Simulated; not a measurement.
# A breaking trace: apex to apex contact, between Rh (111) faces with pyramids, part 3 of 7

Wanted: the geometry, energy and conductance at each step of a pull.

DFT PBE, plane waves, PAW; relaxation of a junction, electrodes held but for their tips (the session's first sound run).

So far, conductance of the junction (G₀): step 3 (transmission, displacement 0 Å) 2.25.

**5. The open system, displacement 0.3 Å**

This step: DFT PBE, plane waves, PAW; transmission of a junction between electrodes.

The transmission is computed for this geometry in the same way.

input.yaml reads:

```yaml
crystal:
  lattice:
    - [8.1246569158, 0.0, 0.0]
    - [4.0623284579, 7.0361592861, 0.0]
    - [0.0, 0.0, 22.3290856394]
  atoms:
    - { symbol: Rh, position: [0.722222222, 0.722222222, 2.0e-10] }
    - { symbol: Rh, position: [0.722222222, 0.055555556, 2.0e-10] }
    - { symbol: Rh, position: [0.722222222, 0.388888889, 2.0e-10] }
    - { symbol: Rh, position: [0.055555556, 0.722222222, 2.0e-10] }
    - { symbol: Rh, position: [0.0555555557, 0.0555555557, 2.0e-10] }
    - { symbol: Rh, position: [0.0555555557, 0.3888888887, 2.0e-10] }
    - { symbol: Rh, position: [0.388888889, 0.722222222, 2.0e-10] }
    - { symbol: Rh, position: [0.3888888887, 0.0555555557, 2.0e-10] }
    - { symbol: Rh, position: [0.388888889, 0.388888889, 2.0e-10] }
    - { symbol: Rh, position: [0.8333333333, 0.8333333333, 0.0990300977] }
    - { symbol: Rh, position: [0.833333333, 0.166666667, 0.0990300977] }
    - { symbol: Rh, position: [0.833333333, 0.5, 0.0990300977] }
    - { symbol: Rh, position: [0.166666667, 0.833333333, 0.0990300977] }
    - { symbol: Rh, position: [0.1666666667, 0.1666666667, 0.0990300977] }
    - { symbol: Rh, position: [0.166666667, 0.5, 0.0990300977] }
    - { symbol: Rh, position: [0.5, 0.833333333, 0.0990300977] }
    - { symbol: Rh, position: [0.5, 0.166666667, 0.0990300977] }
    - { symbol: Rh, position: [0.5, 0.5, 0.0990300977] }
    - { symbol: Rh, position: [0.9444444443, 0.9444444443, 0.1980601952] }
    - { symbol: Rh, position: [0.944444444, 0.277777778, 0.1980601952] }
    - { symbol: Rh, position: [0.9444444443, 0.6111111113, 0.1980601952] }
    - { symbol: Rh, position: [0.277777778, 0.944444444, 0.1980601952] }
    - { symbol: Rh, position: [0.277777778, 0.277777778, 0.1980601952] }
    - { symbol: Rh, position: [0.277777778, 0.611111111, 0.1980601952] }
    - { symbol: Rh, position: [0.6111111113, 0.9444444443, 0.1980601952] }
    - { symbol: Rh, position: [0.611111111, 0.277777778, 0.1980601952] }
    - { symbol: Rh, position: [0.611111111, 0.611111111, 0.1980601952] }
    - { symbol: Rh, position: [0.3952089319, 0.3952089319, 0.2928135273] }
    - { symbol: Rh, position: [0.7095821363, 0.3952089319, 0.2928135273] }
    - { symbol: Rh, position: [0.3952089319, 0.7095821363, 0.2928135273] }
    - { symbol: Rh, position: [0.5, 0.5, 0.3876758858] }
    - { symbol: Rh, position: [0.5, 0.5, 0.5132940166] }
    - { symbol: Rh, position: [0.6047910681, 0.6047910681, 0.6081563751] }
    - { symbol: Rh, position: [0.2904178637, 0.6047910681, 0.6081563751] }
    - { symbol: Rh, position: [0.6047910681, 0.2904178637, 0.6081563751] }
    - { symbol: Rh, position: [0.388888889, 0.388888889, 0.7029097072] }
    - { symbol: Rh, position: [0.388888889, 0.722222222, 0.7029097072] }
    - { symbol: Rh, position: [0.3888888887, 0.0555555557, 0.7029097072] }
    - { symbol: Rh, position: [0.722222222, 0.388888889, 0.7029097072] }
    - { symbol: Rh, position: [0.722222222, 0.722222222, 0.7029097072] }
    - { symbol: Rh, position: [0.722222222, 0.055555556, 0.7029097072] }
    - { symbol: Rh, position: [0.0555555557, 0.3888888887, 0.7029097072] }
    - { symbol: Rh, position: [0.055555556, 0.722222222, 0.7029097072] }
    - { symbol: Rh, position: [0.0555555557, 0.0555555557, 0.7029097072] }
    - { symbol: Rh, position: [0.5, 0.5, 0.8019398047] }
    - { symbol: Rh, position: [0.5, 0.833333333, 0.8019398047] }
    - { symbol: Rh, position: [0.5, 0.166666667, 0.8019398047] }
    - { symbol: Rh, position: [0.833333333, 0.5, 0.8019398047] }
    - { symbol: Rh, position: [0.8333333333, 0.8333333333, 0.8019398047] }
    - { symbol: Rh, position: [0.833333333, 0.166666667, 0.8019398047] }
    - { symbol: Rh, position: [0.166666667, 0.5, 0.8019398047] }
    - { symbol: Rh, position: [0.166666667, 0.833333333, 0.8019398047] }
    - { symbol: Rh, position: [0.1666666667, 0.1666666667, 0.8019398047] }
    - { symbol: Rh, position: [0.611111111, 0.611111111, 0.9009699022] }
    - { symbol: Rh, position: [0.6111111113, 0.9444444443, 0.9009699022] }
    - { symbol: Rh, position: [0.611111111, 0.277777778, 0.9009699022] }
    - { symbol: Rh, position: [0.9444444443, 0.6111111113, 0.9009699022] }
    - { symbol: Rh, position: [0.9444444443, 0.9444444443, 0.9009699022] }
    - { symbol: Rh, position: [0.944444444, 0.277777778, 0.9009699022] }
    - { symbol: Rh, position: [0.277777778, 0.611111111, 0.9009699022] }
    - { symbol: Rh, position: [0.277777778, 0.944444444, 0.9009699022] }
    - { symbol: Rh, position: [0.277777778, 0.277777778, 0.9009699022] }
kpoints:
  mp_grid: { grid: [4, 4, 1] }
scf:
  occupations: { method: fermi_dirac, width: 0.1 }
hamiltonian:
  xc: pbe
output:
  transmission:
    leads: [[53, 0]]
    e_range: [-0.42, 0.42]
    de: 0.035
    kmesh: [4, 4]
  write_potential: true
  write_density: true
  volumetric_format: npy
```

On the command line:

```bash
$ dft run input.yaml --threads 16 --pin off --max-ram 61440MiB --backend cuda --events-out ev --progress --plain --runs-dir out --max-vram 78GiB
```

Numbers of over 12 decimals in the logs are rounded to 6 here.

The log of the run:

```text
[...]
Crystal: 62 atoms, lattice volume = 1276.473 Å³
Basis set: ecut = 420 eV, 24945 PW (Γ)
Bands: 633, of which v1, the nominal top of the filled ones, is band 527 counted from 1 (526 counted from 0)
Symmetry: 12 space group operations
[...]
k-points: 4 of 16
[...]
SCF iter   1: F=—  HF=-396957.544649 eV  |F-HF|=—  |Δ(HF+E_count)|=         —  Δρ=1.24e-2  dr2=7.12e0  ethr=1.77e-3  ⟨swp⟩=6.0  Hψ=8403  notcnv=0  defer=93
[...]
SCF iter   6: F=—  HF=-396957.330440 eV  |F-HF|=—  |Δ(HF+E_count)|=   1.69e-2  Δρ=7.37e-5  dr2=1.86e-4  ethr=1.17e-7  ⟨swp⟩=2.0  Hψ=3503  notcnv=0  defer=130
[...]
SCF iter   8: F=—  HF=-396957.337190 eV  |F-HF|=—  |Δ(HF+E_count)|=   6.72e-3  Δρ=7.65e-6  dr2=1.23e-6  ethr=1.51e-9  ⟨swp⟩=2.0  Hψ=3763  notcnv=0  defer=120
[...]
SCF iter  10: F=-396957.337190 eV  HF=-396957.337190 eV  |F-HF|=2.75e-8  |Δ(HF+E_count)|=   2.08e-8  Δρ=1.16e-6  dr2=4.75e-8  ethr=9.49e-12  ⟨swp⟩=12.0  Hψ=7465  notcnv=0
SCF 1 converged in 10 iterations: F = -396957.337190 eV  dr2 = 4.75e-8
[...]
transmission: 39 of 160 steps passed
transmission: 51 of 160 steps passed
[...]
transmission: 160 of 160 steps passed
[...]
SCF converged after 10 iterations
[...]
--- Transmission ---
  basis      : 499 plane waves across, 40 finite elements along
  points     : 4, standing for a mesh of 4 x 4
  on the GPU : 4 of these points
[...]
filled         : 19.6 meV under the level at which it is neutral
    channels       : 1.462500e1 a spin
[...]
junction   : crystal 0 to crystal 0, -0.41 to 19.71 Å
    transmission   : 1.623666e0 a spin
[...]
resistance     : 4.1151e-3 Ω µm² beyond half of each lead's own
```

It took 2 min on 1 × NVIDIA GB200 with 16 threads of Arm Neoverse V2, shared host; peak memory 6.2 GiB.

This step gave:

```
energy at zero smearing                                      : -396955.6884 eV
transmission at the energy nearest the Fermi level, one spin : 1.624
step of the lead's Hamiltonian                               : 26.1 meV
conductance of the junction                                  : 1.599 G₀
conductance of the bulk lead, a 3×3 cell, mean over the mesh : 14.72 G₀
```

Table of transmission, one spin by energy, zero at the Fermi level:

energy (eV), transmission, one spin and a bar from the least value:
```
   -0.420       2.12 #################
   -0.385       1.95 #############
   -0.350       1.68 #######
   -0.315       1.76 ########
   -0.245       1.61 #####
   -0.210       1.60 #####
   -0.175       1.45 #
   -0.140       1.42 
   -0.105       1.44 #
   -0.070       1.55 ###
   -0.035       1.50 ##
    0.000       1.62 #####
    0.035       1.47 #
    0.070       1.82 ##########
    0.105       2.37 #######################
    0.140       2.33 ######################
    0.175       2.20 ###################
    0.210       2.20 ###################
    0.245       2.64 ##############################
    0.315       2.42 #########################
    0.350       2.55 ############################
    0.385       2.52 ###########################
    0.420       2.29 #####################
```

The conductance is 1.60 G₀. The conductance is 0.71 times that of the last run that gave one. The lead's Hamiltonian steps by 26.1 meV, which the program calls too much for a lead. The largest term of the program's error estimate is 43 %, from band edges of the leads and from resonances.

**6. Relaxing the junction, displacement 0.6 Å**

This step: DFT PBE, plane waves, PAW; relaxation of a junction, electrodes held but for their tips.

The electrodes are moved to a displacement of 0.6 Å, starting from the last relaxed geometry, with the added length put in thirds behind each tip atom and into one gap between the tips; the free atoms then relax.

The cell differs from the one that the last finished run ended in (c 22.329 → 22.629 Å).

input.yaml reads:

```yaml
crystal:
  lattice:
    - [8.1246569158, 0.0, 0.0]
    - [4.0623284579, 7.0361592861, 0.0]
    - [0.0, 0.0, 22.6290856394]
  atoms:
    - { symbol: Rh, position: [0.722222222, 0.722222222, 0.0] }
    - { symbol: Rh, position: [0.722222222, 0.055555556, 0.0] }
    - { symbol: Rh, position: [0.722222222, 0.388888889, 0.0] }
    - { symbol: Rh, position: [0.055555556, 0.722222222, 0.0] }
    - { symbol: Rh, position: [0.055555556, 0.055555556, 0.0] }
    - { symbol: Rh, position: [0.055555556, 0.388888889, 0.0] }
    - { symbol: Rh, position: [0.388888889, 0.722222222, 0.0] }
    - { symbol: Rh, position: [0.388888889, 0.055555556, 0.0] }
    - { symbol: Rh, position: [0.388888889, 0.388888889, 0.0] }
    - { symbol: Rh, position: [0.833333333, 0.833333333, 0.097717229] }
    - { symbol: Rh, position: [0.833333333, 0.166666667, 0.097717229] }
    - { symbol: Rh, position: [0.833333333, 0.5, 0.097717229] }
    - { symbol: Rh, position: [0.166666667, 0.833333333, 0.097717229] }
    - { symbol: Rh, position: [0.166666667, 0.166666667, 0.097717229] }
    - { symbol: Rh, position: [0.166666667, 0.5, 0.097717229] }
    - { symbol: Rh, position: [0.5, 0.833333333, 0.097717229] }
    - { symbol: Rh, position: [0.5, 0.166666667, 0.097717229] }
    - { symbol: Rh, position: [0.5, 0.5, 0.097717229] }
    - { symbol: Rh, position: [0.944444444, 0.944444444, 0.195434457] }
    - { symbol: Rh, position: [0.944444444, 0.277777778, 0.195434457] }
    - { symbol: Rh, position: [0.944444444, 0.611111111, 0.195434457] }
    - { symbol: Rh, position: [0.277777778, 0.944444444, 0.195434457] }
    - { symbol: Rh, position: [0.277777778, 0.277777778, 0.195434457] }
    - { symbol: Rh, position: [0.277777778, 0.611111111, 0.195434457] }
    - { symbol: Rh, position: [0.611111111, 0.944444444, 0.195434457] }
    - { symbol: Rh, position: [0.611111111, 0.277777778, 0.195434457] }
    - { symbol: Rh, position: [0.611111111, 0.611111111, 0.195434457] }
    - { symbol: Rh, position: [0.395208932, 0.395208932, 0.288931618] }
    - { symbol: Rh, position: [0.709582136, 0.395208932, 0.288931618] }
    - { symbol: Rh, position: [0.395208932, 0.709582136, 0.288931618] }
    - { symbol: Rh, position: [0.5, 0.5, 0.386955452] }
    - { symbol: Rh, position: [0.5, 0.5, 0.51532732] }
    - { symbol: Rh, position: [0.604791068, 0.604791068, 0.613351154] }
    - { symbol: Rh, position: [0.290417864, 0.604791068, 0.613351154] }
    - { symbol: Rh, position: [0.604791068, 0.290417864, 0.613351154] }
    - { symbol: Rh, position: [0.388888889, 0.388888889, 0.706848315] }
    - { symbol: Rh, position: [0.388888889, 0.722222222, 0.706848315] }
    - { symbol: Rh, position: [0.388888889, 0.055555556, 0.706848315] }
    - { symbol: Rh, position: [0.722222222, 0.388888889, 0.706848315] }
    - { symbol: Rh, position: [0.722222222, 0.722222222, 0.706848315] }
    - { symbol: Rh, position: [0.722222222, 0.055555556, 0.706848315] }
    - { symbol: Rh, position: [0.055555556, 0.388888889, 0.706848315] }
    - { symbol: Rh, position: [0.055555556, 0.722222222, 0.706848315] }
    - { symbol: Rh, position: [0.055555556, 0.055555556, 0.706848315] }
    - { symbol: Rh, position: [0.5, 0.5, 0.804565543] }
    - { symbol: Rh, position: [0.5, 0.833333333, 0.804565543] }
    - { symbol: Rh, position: [0.5, 0.166666667, 0.804565543] }
    - { symbol: Rh, position: [0.833333333, 0.5, 0.804565543] }
    - { symbol: Rh, position: [0.833333333, 0.833333333, 0.804565543] }
    - { symbol: Rh, position: [0.833333333, 0.166666667, 0.804565543] }
    - { symbol: Rh, position: [0.166666667, 0.5, 0.804565543] }
    - { symbol: Rh, position: [0.166666667, 0.833333333, 0.804565543] }
    - { symbol: Rh, position: [0.166666667, 0.166666667, 0.804565543] }
    - { symbol: Rh, position: [0.611111111, 0.611111111, 0.902282771] }
    - { symbol: Rh, position: [0.611111111, 0.944444444, 0.902282771] }
    - { symbol: Rh, position: [0.611111111, 0.277777778, 0.902282771] }
    - { symbol: Rh, position: [0.944444444, 0.611111111, 0.902282771] }
    - { symbol: Rh, position: [0.944444444, 0.944444444, 0.902282771] }
    - { symbol: Rh, position: [0.944444444, 0.277777778, 0.902282771] }
    - { symbol: Rh, position: [0.277777778, 0.611111111, 0.902282771] }
    - { symbol: Rh, position: [0.277777778, 0.944444444, 0.902282771] }
    - { symbol: Rh, position: [0.277777778, 0.277777778, 0.902282771] }
kpoints:
  mp_grid: { grid: [2, 2, 1] }
scf:
  occupations: { method: fermi_dirac, width: 0.1 }
hamiltonian:
  xc: pbe
relax:
  constraints:
    - { sites: [0, 1, 2, 3, 4, 5, 6, 7, 8, 9, 10, 11, 12, 13, 14, 15, 16, 17, 18, 19, 20, 21, 22, 23, 24, 25, 26, 35, 36, 37, 38, 39, 40, 41, 42, 43, 44, 45, 46, 47, 48, 49, 50, 51, 52, 53, 54, 55, 56, 57, 58, 59, 60, 61] }
  f_tol: 0.05
  max_steps: 45
```

The log of the run:

```text
[...]
Crystal: 62 atoms, lattice volume = 1293.623 Å³
Basis set: ecut = 420 eV, 25293 PW (Γ), exchange–correlation on 120×120×320 points (8 copies of the dense FFT grid, shifted against one another)
Bands: 633, of which v1, the nominal top of the filled ones, is band 527 counted from 1 (526 counted from 0)
Symmetry: 12 space group operations
[...]
k-points: 2 of 4
[...]
- { symbol: Rh, position: [0.388889, 0.055556, 3.548387272855532e-10] }
    - { symbol: Rh, position: [0.388889, 0.388889, 3.548387272855532e-10] }
    - { symbol: Rh, position: [0.833333, 0.833333, 0.097717] }
    - { symbol: Rh, position: [0.833333333, 0.166667, 0.097717] }
    - { symbol: Rh, position: [0.833333, 0.500000, 0.097717] }
[...]
- { symbol: Rh, position: [0.944444, 0.277778, 0.902283] }
    - { symbol: Rh, position: [0.277777778, 0.611111, 0.902283] }
    - { symbol: Rh, position: [0.277778, 0.944444, 0.902283] }
    - { symbol: Rh, position: [0.277778, 0.277778, 0.902283] }
[key lines of the parts left out:]
SCF converged after 4 iterations
```

It took 5.1 s on 1 × NVIDIA GB200 with 16 threads; peak memory 1.5 GiB.

The steps of the relaxation:

| step | energy less that of the first step (eV) | largest force component (eV/Å) |
| --- | --- | --- |
| 1 | 0.0000 | 0.8454 |
| 2 | -0.1456 | 0.2768 |
| 3 | -0.1475 | 0.2561 |
| 4 | -0.1578 | 0.0083 |
| 5 | -0.1578 | 0.0076 |

Forces are held to the 12 operations that the run works with; a distortion that breaks them can't arise in this run.

The atoms that moved most (Å):

```csv
atom,dx,dy,dz,length
Rh31,0.000,0.000,-0.165,0.165
Rh32,0.000,0.000,0.165,0.165
Rh29,0.002,-0.001,-0.017,0.017
Rh28,-0.002,-0.001,-0.017,0.017
Rh30,0.000,0.003,-0.017,0.017
Rh35,0.000,-0.003,0.017,0.017
Rh34,-0.002,0.001,0.017,0.017
Rh33,0.002,0.001,0.017,0.017
```

The largest force component on a free atom ends at 0.008 eV/Å, under the limit of 0.05. The apex atoms end 3.24 Å apart.

[end of part 3 of 7]

[Logs are printed without paths, hosts, clocks, repeated set-up lines and the standing remarks that a program may print on its own settings, such as how far it seeks lower states.]

[Hosts, paths, dates, database ids (printed as entryN), source tags and the programs' standing remarks are cut or masked in the printed files.]
